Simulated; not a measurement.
# AlP monolayer under uniaxial strain along the armchair direction, normal to a, with the width clamped, part 2 of 3

Aim: how do the optical modes of AlP monolayer shift and split under this strain?

DFT PBE, scalar-relativistic, plane waves, PAW; PAW set soft_1.

So far: The structure; Bringing the structure to rest.

**3. Tight relaxation**

Phonons need small forces and stress, so the relaxation is finished with tight tolerances on 9×9×1 k points.

input.yaml

```yaml
crystal:
  lattice:
    - [3.9392679771, 0.0, 0.0]
    - [-1.9696339886, 3.4115061405, 0.0]
    - [0.0, 0.0, 24.4]
  atoms:
    - { symbol: Al, position: [0.3333333333, 0.6666666667, 0.4098436716] }
    - { symbol: P, position: [0.6666666667, 0.3333333333, 0.4098284596] }
  periodic: [true, true, false]
kpoints:
  mp_grid: { grid: [9, 9, 1] }
hamiltonian:
  xc: pbe
  pseudopotentials: { kind: paw, paw: { folder: soft_1 } }
scf:
  occupations: { method: fixed }
output:
  forces: true
  stress: true
  eigenvalues: true
  write_density: true
  write_potential: true
  elf: true
  volumetric_format: npy
relax:
  adjacent_minimum: "off"
  f_tol: 0.001
  max_steps: 60
  cell: { stress_2d_tol: 0.002 }
```

Run with:

```
dft run input.yaml --threads 4 --pin off --max-ram 16384MiB --backend cpu --events-out ev --progress --plain --runs-dir out
```

Numbers of over 12 decimals in the logs are rounded to 6 here.

The log of the run:

```text
[...]
Crystal: 2 atoms, lattice volume = 327.908 Å³
Basis set: ecut = 420 eV, 6513 PW (Γ), exchange–correlation on 54×54×360 points (8 copies of the dense FFT grid, shifted against one another)
Bands: 8, of which v1, the nominal top of the filled ones, is band 4 counted from 1 (3 counted from 0)
Symmetry: 12 space group operations
[...]
° read free of the cell's end (the report's vacuum.weakly_bound_levels)
--- Relaxed structure (2 steps of the walk, 2 accepted, 1 SCFs on fresh bases) ---
[...]
cell:  # Å, volume = 327.8957 Å³
    - [3.939196, 2.8866979772986864e-11, 0.0]
    - [-1.969598, 3.411444, 0.0]
    - [0.0, 0.0, 24.4]
  atoms:
    - { symbol: Al, position: [0.333333, 0.666667, 0.409836] }
    - { symbol: P, position: [0.666667, 0.333333, 0.409836] }
[key lines of the parts left out:]
SCF converged after 10 iterations
Free energy (F): -1293.397941 eV
Fermi energy:    -5.350941 eV
P = ½ c Tr σ = -0.0014 N/m
```

Elapsed: 3.9 s, on 4 threads of Arm Neoverse V2, shared host; peak memory 0.5 GiB; 14 s of CPU time.

Little changed from the start: no atom moved by 0.005 Å and no cell edge by 0.1 %.

This step gave:

```yaml
gap_on_the_k_mesh: 2.319 eV
```

ELF in the ab plane at fractional z = 0.410, with atoms of Al and P within 0.2 Å of it. It is the smooth field of the valence electrons, not physical close to the nuclei.

Values, 14 rows by 14 columns, each cell a mean:
```
0.04 0.07 0.18 0.40 0.68 0.85 0.90 0.90 0.83 0.63 0.35 0.15 0.06 0.03
0.10 0.14 0.23 0.36 0.53 0.66 0.69 0.65 0.54 0.37 0.22 0.14 0.09 0.08
0.30 0.33 0.30 0.21 0.15 0.15 0.14 0.17 0.25 0.33 0.33 0.29 0.26 0.26
0.59 0.60 0.38 0.10 0.11 0.22 0.05 0.16 0.45 0.60 0.58 0.52 0.48 0.52
0.81 0.81 0.46 0.07 0.39 0.36 0.13 0.56 0.79 0.80 0.73 0.66 0.66 0.73
0.91 0.89 0.51 0.07 0.08 0.15 0.57 0.90 0.90 0.85 0.74 0.69 0.78 0.86
0.93 0.89 0.50 0.09 0.12 0.55 0.87 0.93 0.91 0.78 0.53 0.57 0.82 0.91
0.91 0.81 0.43 0.22 0.50 0.86 0.92 0.90 0.74 0.28 0.08 0.37 0.83 0.91
0.83 0.65 0.35 0.36 0.66 0.85 0.88 0.75 0.31 0.03 0.02 0.35 0.82 0.88
0.61 0.38 0.25 0.40 0.65 0.78 0.77 0.41 0.06 0.02 0.09 0.49 0.77 0.77
0.33 0.17 0.18 0.37 0.58 0.70 0.67 0.40 0.21 0.23 0.42 0.65 0.67 0.57
0.12 0.08 0.14 0.33 0.54 0.69 0.75 0.74 0.72 0.72 0.72 0.66 0.50 0.31
0.04 0.04 0.13 0.33 0.58 0.77 0.86 0.91 0.90 0.85 0.74 0.53 0.28 0.11
0.02 0.04 0.14 0.36 0.65 0.84 0.91 0.93 0.91 0.82 0.62 0.34 0.12 0.04
```
Columns run along a (3.9 Å), rows up along b (3.9 Å). Atoms in or near the plane, at fractional coordinates: Al at (0.33, 0.67), P at (0.67, 0.33).

Valence density in the ab plane at fractional z = 0.410, with atoms of Al and P within 0.2 Å of it. It is the smooth field of the valence electrons, not physical close to the nuclei.

Ten even steps from '_' (0.03 e/Å³) to '@' (0.81 e/Å³), each cell a mean:
```
______..::==++==--::..______
____....::------::..________
......................______
::::::..______..::::::......
----::______..::------------
++==::____..::==************
**==::....::==##%%%%####@@%%
++--::..::==**@@@@**==##@@%%
==::....::==##@@**..::**@@##
::......::==####--..--##**==
..____..::==####++++##**==::
______..::==##@@@@%%**==::..
______..::==##@@@@**==::____
______..::==**##**==::..____
```
Columns run along a (3.9 Å), rows up along b (3.9 Å). Atoms in or near the plane, at fractional coordinates: Al at (0.33, 0.67), P at (0.67, 0.33).

Electrostatic potential energy in the ab plane at fractional z = 0.410, with atoms of Al and P within 0.2 Å of it. With pseudopotentials it is smooth inside the atoms' cores, unlike the true potential.

Values in eV, 14 rows by 14 columns, each cell a mean:
```
 -2  -2  -3  -5  -9 -13 -16 -16 -12  -8  -5  -3  -2  -1
 -2  -3  -6 -11 -17 -20 -21 -21 -17  -9  -5  -3  -2  -2
 -3  -5 -12 -19 -18 -11 -12 -20 -19  -9  -5  -3  -2  -2
 -5  -9 -19 -17  -6  -1  -6 -20 -18  -8  -5  -4  -4  -4
 -8 -14 -20  -9  -1  -2 -10 -20 -14  -8  -7  -8  -8  -7
-11 -18 -19  -8  -4 -10 -19 -16 -11 -13 -19 -21 -17 -11
-12 -18 -21 -16 -16 -20 -18 -12 -17 -31 -41 -40 -28 -15
-11 -15 -20 -21 -19 -14 -11 -20 -39 -51 -53 -51 -35 -16
 -8 -10 -12 -12 -10  -9 -13 -36 -51 -53 -53 -51 -31 -13
 -5  -6  -6  -6  -6  -9 -21 -47 -53 -53 -52 -43 -19  -8
 -3  -3  -3  -3  -5 -11 -26 -48 -52 -52 -44 -25  -9  -5
 -2  -2  -2  -3  -5 -10 -22 -38 -42 -36 -22 -10  -4  -3
 -2  -2  -2  -3  -5  -8 -14 -19 -19 -13  -8  -4  -2  -2
 -1  -2  -2  -3  -5  -8 -10 -12 -10  -8  -5  -3  -2  -1
```
Columns run along a (3.9 Å; values clipped at the 3rd and 97th percentile), rows up along b (3.9 Å). Atoms in or near the plane, at fractional coordinates: Al at (0.33, 0.67), P at (0.67, 0.33).

The forces vanish by symmetry, within the tolerances set. Within 0.01 Å the structure now has space group P-6m2, not the P3m1 of the start.

**4. Zone-centre response at rest**

The force constants come from the linear response of the density to a displacement.

The modes at rest are the reference of the series.

input.yaml, the sections that differ from step 3:

```yaml
crystal:
  lattice:
    - [3.9391964368, 0.0, 0.0]
    - [-1.9695982184, 3.4114441847, 0.0]
    - [0.0, 0.0, 24.4]
  atoms:
    - { symbol: Al, position: [0.3333333333, 0.6666666667, 0.4098360656] }
    - { symbol: P, position: [0.6666666667, 0.3333333333, 0.4098360656] }
  periodic: [true, true, false]
output:
  eigenvalues: true
phonons:
  method: dfpt
# kpoints, hamiltonian, scf: as in step 3
# relax: removed
```

The log of the run:

```text
Warning: crystal.symmetry: narrowed to the stabiliser of the run's FFT grids — unitary ops 12 → 6. A phonons.method: dfpt run fills in the rows of the dynamical matrix that it does not solve by its symmetry operations, which is exact only for operations that map its FFT grids onto themselves: filled in by any other, the frequencies could depend on the order in which like atoms are typed, or, by more than the grids' own error, on where the crystal sits among the grids' points. Excluded: 6 operations. The run can therefore solve more perturbations, solve them on more k-points, or both, and cost more. [rest of the remark cut]
[...]
Crystal: 2 atoms, lattice volume = 327.896 Å³
Basis set: ecut = 420 eV, 6513 PW (Γ), exchange–correlation on 54×54×360 points (8 copies of the dense FFT grid, shifted against one another)
Bands: 8, of which v1, the nominal top of the filled ones, is band 4 counted from 1 (3 counted from 0)
Symmetry: 12 space group operations
k-points: 25 of 81 (irreducible under 2 space group operations, time reversal used)
[...]
SCF iter   1: F=—  HF=-1294.065130 eV  |F-HF|=—  |Δ(HF+E_count)|=         —  Δρ=1.91e-2  dr2=2.22e0  ethr=3.10e-3  ⟨swp⟩=7.8  Hψ=1860  notcnv=0  defer=47
[...]
SCF iter   9: F=-1293.397941 eV  HF=-1293.397941 eV  |F-HF|=1.75e-11  |Δ(HF+E_count)|=  1.81e-10  Δρ=7.33e-8  dr2=3.17e-11  ethr=1.25e-12  ⟨swp⟩=19.0  Hψ=2829  notcnv=0
SCF 1 converged in 9 iterations: F = -1293.397941 eV  dr2 = 3.17e-11
[...]
DFPT response loops at Γ: preconditioner auto → none (the input reference at scf.mixing.eps_inf says where Resta's filter doesn't serve); β = 0.50; Broyden in place of MSR1
SCF converged after 9 iterations
Free energy (F): -1293.397941 eV
[...]
Internal energy: -1293.397941 eV  (E = F + TS)
E sigma→0 (E₀):  -1293.397941 eV
Fermi energy:    -5.350934 eV
[...]
--- Band table (eV; the first three rows and the last of 25) ---
[...]
° read free of the cell's end (the report's vacuum.weakly_bound_levels)
--- Phonons (Γ-DFPT): 4 representative perturbations + reference, on 25 of 81 k-points (Σ response iterations 13) ---
  ASR residual: 1.702e-4 → 0.000e0 eV/Å²; symmetrization residual: 4.117e-6 eV/Å²
  The last average, over the group as it would stand without the narrowing to the FFT grids, took up to 8.882e-15 eV/Å² of the zone centre's force constants
  ASR residual per site (eV/Å²): 6.58e-6 1.70e-4
  Γ frequencies (cm⁻¹): 0.00 0.00 0.00 54.95 523.84 523.84
  non-analytic LO–TO correction: not included (Born effective charges unavailable; polar crystals: no LO–TO splitting at Γ)
```

Wall time 7.2 s (4 threads); peak memory 0.72 GiB; 27 s of CPU time.

Reading the cycles: dr2 is the Hartree energy of the density residual (eV), the measure of convergence; HF is the Harris–Foulkes estimate of the energy, which meets the free energy F at convergence.

Numbers from this step:

```
sum-rule residual before enforcement                    : 1.70e-4 eV/Å²
point group                                             : -6m2
highest optical mode at the zone centre (no LO-TO term) : 523.8 cm⁻¹
lowest optical zone-centre mode                         : 54.95 cm⁻¹
```

Without the LO-TO term. Patterns of degenerate modes are one choice out of their space. The modes at Γ (shares of kinetic energy by element, %):

```
mode  frequency (cm⁻¹)  symmetry  Al %  P %
   1               0.0  acoustic    47   53
   2               0.0  acoustic    47   53
   3               0.0  acoustic    47   53
   4              55.0      A2''    53   47
   5             523.8        E'    53   47
   6             523.8        E'    53   47
```

Displacements in mode 4 (55.0 cm⁻¹), the largest set to 1:
```
Al1  0.00  0.00  1.00
P2   0.00  0.00 -0.87
```

Displacements in mode 6 (523.8 cm⁻¹), the largest set to 1:
```
Al1  1.00  0.00  0.00
P2  -0.87  0.00  0.00
```

Before it was imposed, the acoustic sum rule was missed by 1.7e-4 eV/Å². Small misses are needed for a sound result but don't prove that mesh and cutoff are converged. The lowest optical mode is real, 55.0 cm⁻¹.

**5. Relaxation of a member: uniaxial strain of +5 % along the armchair direction, normal to a, with the width clamped**

The cell takes a uniaxial strain of +5 % along the armchair direction, normal to a, with the width clamped. The cell is held, and the atoms relax in it.

input.yaml, the sections that differ from step 4:

```yaml
crystal:
  lattice:
    - [3.9391964368, 0.0, 0.0]
    - [-1.9695982184, 3.5820163938, 0.0]
    - [0.0, 0.0, 24.4]
  atoms:
    - { symbol: Al, position: [0.3352146711, 0.6704293421, 0.4098360656] }
    - { symbol: P, position: [0.6647853289, 0.3295706579, 0.4098360656] }
  periodic: [true, true, false]
output:
  forces: true
  stress: true
  eigenvalues: true
relax:
  adjacent_minimum: "off"
  f_tol: 0.001
  max_steps: 60
# kpoints, hamiltonian, scf: as in step 4
# phonons: removed
```

The log of the run:

```text
[...]
--- Relaxed structure (4 steps of the walk, 4 accepted, 0 SCFs on fresh bases) ---
  F+E_penalty+E_count = -1293.32511733 eV   max|allowed force component| = 8.094e-5 eV/Å
  cell:  # Å, volume = 344.2905 Å³
    - [3.9391964368, 0.0, 0.0]
    - [-1.9695982184, 3.5820163938, 0.0]
    - [0.0, 0.0, 24.4]
  atoms:
    - { symbol: Al, position: [0.335538, 0.671075, 0.4098360656] }
    - { symbol: P, position: [0.664462, 0.328925, 0.4098360656] }
[key lines of the parts left out:]
SCF converged after 2 iterations
Free energy (F): -1293.325117 eV
Fermi energy:    -5.334521 eV
P = ½ c Tr σ = -2.3560 N/m
```

Elapsed: 7.7 s, on 4 threads; peak memory 0.56 GiB.

Hardly anything moved in the relaxation; the energy changed by under 0.2 meV an atom.

Numbers from this step:

| Quantity | Value |
| --- | --- |
| gap on the k-mesh | 1.698 eV |
| area per atom | 7.055 Å² |

The largest force component left is 0.081 meV/Å.

**6. Modes of this member: uniaxial strain of +5 % along the armchair direction, normal to a, with the width clamped**

The zone-centre modes follow for uniaxial strain of +5 % along the armchair direction, normal to a, with the width clamped.

input.yaml, the sections that differ from step 5:

```yaml
crystal:
  lattice:
    - [3.9391964368, 0.0, 0.0]
    - [-1.9695982184, 3.5820163938, 0.0]
    - [0.0, 0.0, 24.4]
  atoms:
    - { symbol: Al, position: [0.3355375135, 0.671075027, 0.4098360656] }
    - { symbol: P, position: [0.6644624865, 0.328924973, 0.4098360656] }
  periodic: [true, true, false]
output:
  eigenvalues: true
phonons:
  method: dfpt
# kpoints, hamiltonian, scf: as in step 5
# relax: removed
```

The log of the run:

```text
[...]
Crystal: 2 atoms, lattice volume = 344.290 Å³
Basis set: ecut = 420 eV, 6749 PW (Γ), exchange–correlation on 60×60×360 points (8 copies of the dense FFT grid, shifted against one another)
Bands: 8, of which v1, the nominal top of the filled ones, is band 4 counted from 1 (3 counted from 0)
Symmetry: 4 space group operations
k-points: 25 of 81 (irreducible under 2 space group operations, time reversal used)
[...]
SCF iter   1: F=—  HF=-1293.954169 eV  |F-HF|=—  |Δ(HF+E_count)|=         —  Δρ=1.81e-2  dr2=2.18e0  ethr=3.10e-3  ⟨swp⟩=7.6  Hψ=1913  notcnv=0  defer=48
[...]
SCF iter  10: F=-1293.325117 eV  HF=-1293.325117 eV  |F-HF|=2.27e-13  |Δ(HF+E_count)|=  1.36e-11  Δρ=1.01e-8  dr2=5.04e-13  ethr=1.25e-12  ⟨swp⟩=8.3  Hψ=985  notcnv=0
SCF 1 converged in 10 iterations: F = -1293.325117 eV  dr2 = 5.04e-13
[...]
SCF converged after 10 iterations
Free energy (F): -1293.325117 eV
[...]
Internal energy: -1293.325117 eV  (E = F + TS)
E sigma→0 (E₀):  -1293.325117 eV
Fermi energy:    -5.334512 eV
[...]
--- Band table (eV; the first three rows and the last of 25) ---
[...]
° read free of the cell's end (the report's vacuum.weakly_bound_levels)
[...]
ASR residual: 1.237e-5 → 0.000e0 eV/Å²; symmetrization residual: 2.928e-6 eV/Å²
[...]
ASR residual per site (eV/Å²): 1.24e-5 1.14e-5
  Γ frequencies (cm⁻¹): 0.00 0.00 0.00 98.10 462.66 476.09
[...]
```

Elapsed: 9.6 s, on 4 threads; peak memory 0.78 GiB.

This step gave:

| Property | Result |
| --- | --- |
| sum-rule residual before enforcement | 1.24e-5 eV/Å² |
| point group | mm2 |
| highest optical mode at the zone centre (no LO-TO term) | 476.1 cm⁻¹ |
| lowest optical zone-centre mode | 98.1 cm⁻¹ |

Without the LO-TO term. Patterns of degenerate modes are one choice out of their space. The modes at Γ (shares of kinetic energy by element, %):

```
mode  frequency (cm⁻¹)  symmetry  Al %  P %
   1               0.0  acoustic    47   53
   2               0.0  acoustic    47   53
   3               0.0  acoustic    47   53
   4              98.1        B1    53   47
   5             462.7        A1    53   47
   6             476.1        B2    53   47
```

Displacements in mode 4 (98.1 cm⁻¹), the largest set to 1:
```
Al1  0.00  0.00  1.00
P2   0.00  0.00 -0.87
```

Displacements in mode 5 (462.7 cm⁻¹), the largest set to 1:
```
Al1  0.00  1.00  0.00
P2   0.00 -0.87  0.00
```

The lowest optical mode is real, 98.1 cm⁻¹, and the highest lies at 476.1 cm⁻¹.

For the highest optical mode at the zone centre (no LO-TO term), step 4 gave 524 cm⁻¹; this run, with strain 5 %, gives 476 cm⁻¹ (-9 %).

**7. Relaxation of a member: uniaxial strain of -3 % along the armchair direction, normal to a, with the width clamped**

The cell takes a uniaxial strain of -3 % along the armchair direction, normal to a, with the width clamped. The cell is held, and the atoms relax in it.

input.yaml, the sections that differ from step 6:

```yaml
crystal:
  lattice:
    - [3.9391964368, 0.0, 0.0]
    - [-1.9695982184, 3.3091008593, 0.0]
    - [0.0, 0.0, 24.4]
  atoms:
    - { symbol: Al, position: [0.3320553847, 0.6641107695, 0.4098360656] }
    - { symbol: P, position: [0.6679446153, 0.3358892305, 0.4098360656] }
  periodic: [true, true, false]
output:
  forces: true
  stress: true
  eigenvalues: true
relax:
  adjacent_minimum: "off"
  f_tol: 0.001
  max_steps: 60
# kpoints, hamiltonian, scf: as in step 6
# phonons: removed
```

The log of the run:

```text
[...]
Crystal: 2 atoms, lattice volume = 318.059 Å³
Basis set: ecut = 420 eV, 6273 PW (Γ), exchange–correlation on 54×54×360 points (8 copies of the dense FFT grid, shifted against one another)
Bands: 8, of which v1, the nominal top of the filled ones, is band 4 counted from 1 (3 counted from 0)
Symmetry: 4 space group operations
[...]
--- Relaxed structure (4 steps of the walk, 4 accepted, 0 SCFs on fresh bases) ---
  F+E_penalty+E_count = -1293.36914820 eV   max|allowed force component| = 4.283e-4 eV/Å
  cell:  # Å, volume = 318.0588 Å³
    - [3.9391964368, 0.0, 0.0]
    - [-1.9695982184, 3.3091008593, 0.0]
    - [0.0, 0.0, 24.4]
  atoms:
    - { symbol: Al, position: [0.331332, 0.662664, 0.4098360656] }
    - { symbol: P, position: [0.668668, 0.337336, 0.4098360656] }
[key lines of the parts left out:]
SCF converged after 4 iterations
Free energy (F): -1293.369148 eV
Fermi energy:    -5.356706 eV
P = ½ c Tr σ = 1.7707 N/m
```

Elapsed: 7.3 s, on 4 threads; peak memory 0.54 GiB.

(Continued in part 3 of 3.)

[Logs are printed without paths, hosts, clocks, repeated set-up lines and the standing remarks that a program may print on its own settings, such as how far it seeks lower states.]

[Hosts, paths, dates, database ids (printed as entryN), source tags and the programs' standing remarks are cut or masked in the printed files.]
